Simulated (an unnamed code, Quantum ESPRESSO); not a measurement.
# 2H-LaI2, 1 layer: response to a perpendicular field, part 2 of 6

Aim: how 2H-LaI2, 1 layer screens a field along its normal, and what the field does to its bands.

Quantum ESPRESSO 7.5; plane-wave DFT, PBE, GBRV ultrasoft pseudopotentials; geometry and cross-check by the unnamed code with PAW datasets.

So far: The starting structure; Relaxation with the unnamed code.

## (3) SCF with pw.x: no field

The zero-field run is the reference. tefield and dipfield are on already, so that all runs share k-points and boundary.

Level of this step: plane-wave DFT, PBE, GBRV ultrasoft pseudopotentials (Quantum ESPRESSO 7.5).

Input file f0.in:

```
&control
  prefix = 'f0'
  outdir = './out'
  pseudo_dir = './pseudo'
  calculation = 'scf'
  tprnfor = .true.
  tefield = .true.
  dipfield = .true.
/
&system
  ibrav = 0
  nat = 3
  ntyp = 2
  ecutwfc = 40
  ecutrho = 200
  occupations = 'smearing'
  smearing = 'fd'
  degauss = 0.004
  edir = 3
  emaxpos = 0.97
  eopreg = 0.04
  eamp = 0.0
/
&electrons
  conv_thr = 1e-09
  mixing_beta = 0.4
  electron_maxstep = 120
  mixing_mode = 'plain'
/
ATOMIC_SPECIES
  I   126.9045  i_pbe_v1.uspp.F.UPF
  La  138.9055  la_pbe_v1.uspp.F.UPF
CELL_PARAMETERS angstrom
  4.34607414316444 0.00000000000000 -0.00000000000000
  -2.17303707158222 3.76381061471109 -0.00000000000000
  -0.00000000000000 -0.00000000000000 21.39264489150000
ATOMIC_POSITIONS crystal
  I   0.333333333333 0.666666666667 0.402821386060
  La  -0.000000000000 -0.000000000000 0.499999895871
  I   0.333333333333 0.666666666667 0.597178718069
K_POINTS automatic
  6 6 1 0 0 0
```

Command:

```
$ OMP_NUM_THREADS=1 mpirun -n 4 pw.x -nk 2 -in f0.in > f0.out
```

The log of the run:

```text
Program PWSCF v.7.5 starts
[citation notice left out]

     Parallel version (MPI & OpenMP), running on       4 processor cores
     Number of MPI processes:                 4
     Threads/MPI process:                     1

     MPI processes distributed on     1 nodes
[...]
Current dimensions of program PWSCF are:
     Max number of different atomic species (ntypx) = 10
     Max number of k-points (npk) =  40000
     Max angular momentum in pseudopotentials (lmaxx) =  4
     Presently no symmetry can be used with electric field

     K-points division:     npool     =       2
     R & G space division:  proc/nbgrp/npool/nimage =       2
     Subspace diagonalization in iterative solution of the eigenvalue problem:
     a serial algorithm will be used

     Parallelization info
     --------------------
     sticks:   dense  smooth     PW     G-vecs:    dense   smooth      PW
     Min         465     372    120                56487    40414    7134
     Max         466     373    121                56488    40437    7141
     Sum         931     745    241               112975    80851   14275

     Using Slab Decomposition

     bravais-lattice index     =            0
     lattice parameter (alat)  =       8.2129  a.u.
     unit-cell volume          =    2361.4893 (a.u.)^3
     number of atoms/cell      =            3
     number of atomic types    =            2
     number of electrons       =        25.00
     number of Kohn-Sham states=           17
     kinetic-energy cutoff     =      40.0000  Ry
     charge density cutoff     =     200.0000  Ry
     scf convergence threshold =      1.0E-09
     mixing beta               =       0.4000
     number of iterations used =            8  plain     mixing
     Exchange-correlation= SLA  PW   PBE  PBE
                           (   1   4   3   4   0   0   0)

     celldm(1)=   8.212890  celldm(2)=   0.000000  celldm(3)=   0.000000
     celldm(4)=   0.000000  celldm(5)=   0.000000  celldm(6)=   0.000000

     crystal axes: (cart. coord. in units of alat)
               a(1) = (   1.000000   0.000000  -0.000000 )
               a(2) = (  -0.500000   0.866025  -0.000000 )
               a(3) = (  -0.000000  -0.000000   4.922292 )

     reciprocal axes: (cart. coord. in units 2 pi/alat)
               b(1) = (  1.000000  0.577350  0.000000 )
               b(2) = (  0.000000  1.154701  0.000000 )
               b(3) = (  0.000000  0.000000  0.203157 )

     PseudoPot. # 1 for I  read from file:
     ./pseudo/i_pbe_v1.uspp.F.UPF
     Pseudo is Ultrasoft + core correction, Zval =  7.0
     Generated by new atomic code, or converted to UPF format
     Using radial grid of  893 points,  6 beta functions with:
                l(1) =   0
                l(2) =   0
                l(3) =   1
                l(4) =   1
                l(5) =   2
                l(6) =   2
     Q(r) pseudized with  8 coefficients,  rinner =    1.500   1.500   1.500
                                                       1.500   1.500

     PseudoPot. # 2 for La read from file:
     ./pseudo/la_pbe_v1.uspp.F.UPF
     Pseudo is Ultrasoft + core correction, Zval = 11.0
     Generated by new atomic code, or converted to UPF format
     Using radial grid of  995 points,  8 beta functions with:
                l(1) =   0
                l(2) =   0
                l(3) =   1
                l(4) =   1
                l(5) =   2
                l(6) =   2
                l(7) =   3
                l(8) =   3
     Q(r) pseudized with  8 coefficients,  rinner =    1.700   1.700   1.700
                                                       1.700   1.700   1.700
                                                       1.700

     atomic species   valence    mass     pseudopotential
     I                 7.00   126.90450     I ( 1.00)
     La               11.00   138.90550     La( 1.00)

     No symmetry found

   Cartesian axes

     site n.     atom                  positions (alat units)
         1        I      tau(   1) = (  -0.0000000   0.5773503   1.9828044  )
         2        La     tau(   2) = (   0.0000000  -0.0000000   2.4611454  )
         3        I      tau(   3) = (  -0.0000000   0.5773503   2.9394879  )

     number of k points=    20  Fermi-Dirac smearing, width (Ry)=  0.0040
                       cart. coord. in units 2pi/alat
        k(    1) = (   0.0000000   0.0000000   0.0000000), wk =   0.0555556
        k(    2) = (   0.0000000   0.1924501   0.0000000), wk =   0.1111111
        k(    3) = (   0.0000000   0.3849002   0.0000000), wk =   0.1111111
        k(    4) = (   0.0000000  -0.5773503   0.0000000), wk =   0.0555556
        k(    5) = (   0.1666667   0.0962250   0.0000000), wk =   0.1111111
        k(    6) = (   0.1666667   0.2886751   0.0000000), wk =   0.1111111
        k(    7) = (   0.1666667   0.4811252   0.0000000), wk =   0.1111111
        k(    8) = (   0.1666667  -0.4811252   0.0000000), wk =   0.1111111
        k(    9) = (   0.1666667  -0.2886751   0.0000000), wk =   0.1111111
        k(   10) = (   0.1666667  -0.0962250   0.0000000), wk =   0.1111111
[...]
k(   20) = (  -0.5000000  -0.8660254   0.0000000), wk =   0.0555556

     Dense  grid:   112975 G-vectors     FFT dimensions: (  40,  40, 192)

     Smooth grid:    80851 G-vectors     FFT dimensions: (  36,  36, 180)

     Check: negative core charge=   -0.000002

     Initial potential from superposition of free atoms

     starting charge      24.9677, renormalised to      25.0000

     negative rho (up, down):  6.978E-02 0.000E+00

     Adding external electric field

     Computed dipole along edir(3) :
        Dipole               -0.0000 Ry au,         -0.0000 Debye
        Dipole field         -0.0000 Ry au,

        Potential amp.        0.0000 Ry
        Total length         38.8092 bohr

     Starting wfcs are   28 randomized atomic wfcs

     Self-consistent Calculation

     iteration #  1     ecut=    40.00 Ry     beta= 0.40
     Davidson diagonalization with overlap
     ethr =  1.00E-02,  avg # of iterations =  1.8

     Threshold (ethr) on eigenvalues was too large:
     Diagonalizing with lowered threshold

     Davidson diagonalization with overlap
     ethr =  5.35E-04,  avg # of iterations =  2.0

     negative rho (up, down):  5.176E-02 0.000E+00

[...]
total energy              =    -234.17754662 Ry
     estimated scf accuracy    <       0.00494445 Ry

     iteration #  5     ecut=    40.00 Ry     beta= 0.40
[...]
c_bands:  1 eigenvalues not converged
[...]
negative rho (up, down):  4.903E-02 0.000E+00

[...]
Dipole               -0.0053 Ry au,         -0.0134 Debye
[...]
total energy              =    -234.17745166 Ry
     estimated scf accuracy    <       0.00121143 Ry

     iteration #  6     ecut=    40.00 Ry     beta= 0.40
[...]
c_bands:  1 eigenvalues not converged
     c_bands:  1 eigenvalues not converged
[...]
negative rho (up, down):  4.900E-02 0.000E+00

[...]
Dipole                0.0008 Ry au,          0.0021 Debye
[...]
total energy              =    -234.17775606 Ry
     estimated scf accuracy    <       0.00002350 Ry

     iteration #  7     ecut=    40.00 Ry     beta= 0.40
[...]
negative rho (up, down):  4.915E-02 0.000E+00

[...]
Dipole               -0.0000 Ry au,         -0.0000 Debye
[...]
total energy              =    -234.17777582 Ry
     estimated scf accuracy    <       0.00001990 Ry

     iteration #  8     ecut=    40.00 Ry     beta= 0.40
[...]
negative rho (up, down):  4.935E-02 0.000E+00

[...]
Dipole               -0.0005 Ry au,         -0.0012 Debye
[...]
total energy              =    -234.17777380 Ry
     estimated scf accuracy    <       0.00000625 Ry

     iteration #  9     ecut=    40.00 Ry     beta= 0.40
[...]
negative rho (up, down):  4.930E-02 0.000E+00

[...]
Dipole                0.0001 Ry au,          0.0001 Debye
[...]
total energy              =    -234.17777670 Ry
     estimated scf accuracy    <       0.00000454 Ry

     iteration # 10     ecut=    40.00 Ry     beta= 0.40
[...]
negative rho (up, down):  4.928E-02 0.000E+00

[...]
Dipole                0.0001 Ry au,          0.0002 Debye
[...]
total energy              =    -234.17777683 Ry
     estimated scf accuracy    <       0.00000065 Ry

     iteration # 11     ecut=    40.00 Ry     beta= 0.40
[...]
negative rho (up, down):  4.929E-02 0.000E+00

[...]
Dipole                0.0000 Ry au,          0.0000 Debye
[...]
total energy              =    -234.17777722 Ry
     estimated scf accuracy    <       0.00000021 Ry

     iteration # 12     ecut=    40.00 Ry     beta= 0.40
[...]
negative rho (up, down):  4.929E-02 0.000E+00

[...]
Dipole                0.0000 Ry au,          0.0000 Debye
[...]
total energy              =    -234.17777722 Ry
     estimated scf accuracy    <       0.00000007 Ry

     iteration # 13     ecut=    40.00 Ry     beta= 0.40
[...]
negative rho (up, down):  4.929E-02 0.000E+00

[...]
Dipole               -0.0000 Ry au,         -0.0000 Debye
[...]
total energy              =    -234.17777723 Ry
     estimated scf accuracy    <          5.4E-09 Ry

     iteration # 14     ecut=    40.00 Ry     beta= 0.40
[...]
negative rho (up, down):  4.929E-02 0.000E+00

[...]
Dipole               -0.0000 Ry au,         -0.0000 Debye
[...]
total energy              =    -234.17777724 Ry
     estimated scf accuracy    <          1.3E-09 Ry

     iteration # 15     ecut=    40.00 Ry     beta= 0.40
[...]
negative rho (up, down):  4.929E-02 0.000E+00

[...]
Dipole                0.0000 Ry au,          0.0000 Debye
[...]
End of self-consistent calculation

          k = 0.0000 0.0000 0.0000 ( 10107 PWs)   bands (ev):

   -33.7874 -17.7072 -17.3031 -17.3031 -14.0154 -13.4999  -4.9894  -3.4218
    -3.2564  -3.2564  -3.1313  -3.1313   0.2934   0.7394   1.0997   1.0997
     1.2398

          k = 0.0000 0.1925 0.0000 ( 10102 PWs)   bands (ev):

   -33.7815 -17.6588 -17.4217 -17.3226 -13.8823 -13.5302  -4.7917  -3.8053
    -3.7650  -3.3068  -3.2391  -3.1968   0.1081   0.9142   1.0578   1.1291
     1.1668

          k = 0.0000 0.3849 0.0000 ( 10080 PWs)   bands (ev):

   -33.7696 -17.6378 -17.5577 -17.3610 -13.6294 -13.5962  -4.7182  -4.3162
    -4.3041  -3.6104  -3.3980  -3.2318  -0.1858   1.0067   1.0633   1.0677
     1.2618

          k = 0.0000-0.5774 0.0000 ( 10098 PWs)   bands (ev):

   -33.7637 -17.7374 -17.5048 -17.3801 -13.6321 -13.5072  -5.0081  -4.5476
    -4.2059  -3.7447  -3.4828  -3.2402  -0.1929   0.9940   1.0592   1.0882
     1.2656

          k = 0.1667 0.0962 0.0000 ( 10102 PWs)   bands (ev):

   -33.7815 -17.6588 -17.4217 -17.3226 -13.8823 -13.5302  -4.7917  -3.8053
    -3.7650  -3.3068  -3.2391  -3.1968   0.1081   0.9142   1.0585   1.1292
     1.1688

          k = 0.1667 0.2887 0.0000 ( 10078 PWs)   bands (ev):

   -33.7726 -17.5836 -17.5683 -17.3708 -13.6902 -13.5785  -4.5145  -4.3503
    -4.1102  -3.7538  -3.3489  -3.2076  -0.0859   0.9649   1.0581   1.1056
     1.2379

[...]
the Fermi energy is    -0.0444 ev

!    total energy              =    -234.17777724 Ry
     estimated scf accuracy    <          4.8E-10 Ry
     smearing contrib. (-TS)   =      -0.00344669 Ry
     internal energy E=F+TS    =    -234.17433055 Ry

     The total energy is F=E-TS. E is the sum of the following terms:
     one-electron contribution =    -489.19968351 Ry
     hartree contribution      =     247.91145540 Ry
     xc contribution           =    -146.08367239 Ry
     ewald contribution        =     153.19756995 Ry
     electric field correction =       0.00000000 Ry

     convergence has been achieved in  15 iterations

     negative rho (up, down):  4.929E-02 0.000E+00

     Forces acting on atoms (cartesian axes, Ry/au):

     atom    1 type  1   force =    -0.00000015    0.00000008   -0.00020031
     atom    2 type  2   force =     0.00000023   -0.00000018    0.00000081
     atom    3 type  1   force =    -0.00000008    0.00000010    0.00019950

     Total force =     0.000283     Total SCF correction =     0.000036
     SCF correction compared to forces is large: reduce conv_thr to get better values

[...]
=------------------------------------------------------------------------------=
   JOB DONE.
=------------------------------------------------------------------------------=
[key lines of the parts left out:]
Dipole field          0.0000 Ry au,
```

Numbers from this step:

```
free energy             : -3186.1510 eV
energy at zero smearing : -3186.1275 eV
Fermi energy            : -0.0444 eV
dipole along the normal : 0 e·Å
```

The run needed 15 iterations to bring the estimated error under 1e-09 Ry; the largest force on any atom, held or free, is 0.01 eV/Å.

## (4) Electrostatic potential

The vacuum level is read from the electrostatic potential (plot_num = 11), averaged over planes.

Input file f0.pot.in:

```
&inputpp
  prefix = 'f0'
  outdir = './out'
  filplot = 'f0.pot.dat'
  plot_num = 11
/
```

Command:

```
$ OMP_NUM_THREADS=1 mpirun -n 4 pp.x -in f0.pot.in > f0.pot.out
```

This step gave:

```
work function of the upper face                                       : 3.853 eV
slope of the potential above                                          : 2.12e-5 eV/Å
upper vacuum line continued to the top atoms, over the Fermi level    : 3.853 eV
work function of the lower face                                       : 3.853 eV
slope of the potential below                                          : -1.65e-5 eV/Å
lower vacuum line continued to the bottom atoms, over the Fermi level : 3.853 eV
```

The vacuum is flat to 0.1 meV/Å, so its level is well defined. Inside the slab the curve depends on the local part of the pseudopotentials; only the vacuum level has a meaning of its own.

(Continued in part 3 of 6.)

[Logs are printed without paths, hosts, clocks, repeated set-up lines and the standing remarks that a program may print on its own settings, such as how far it seeks lower states.]

[Hosts, paths, dates, database ids (printed as entryN), source tags and the programs' standing remarks are cut or masked in the printed files.]

[Maps of the electrostatic potential energy from the unnamed code leave out the sawtooth potential of an applied field or a dipole correction, so their vacuum need not be flat; planar profiles and work functions include it.]
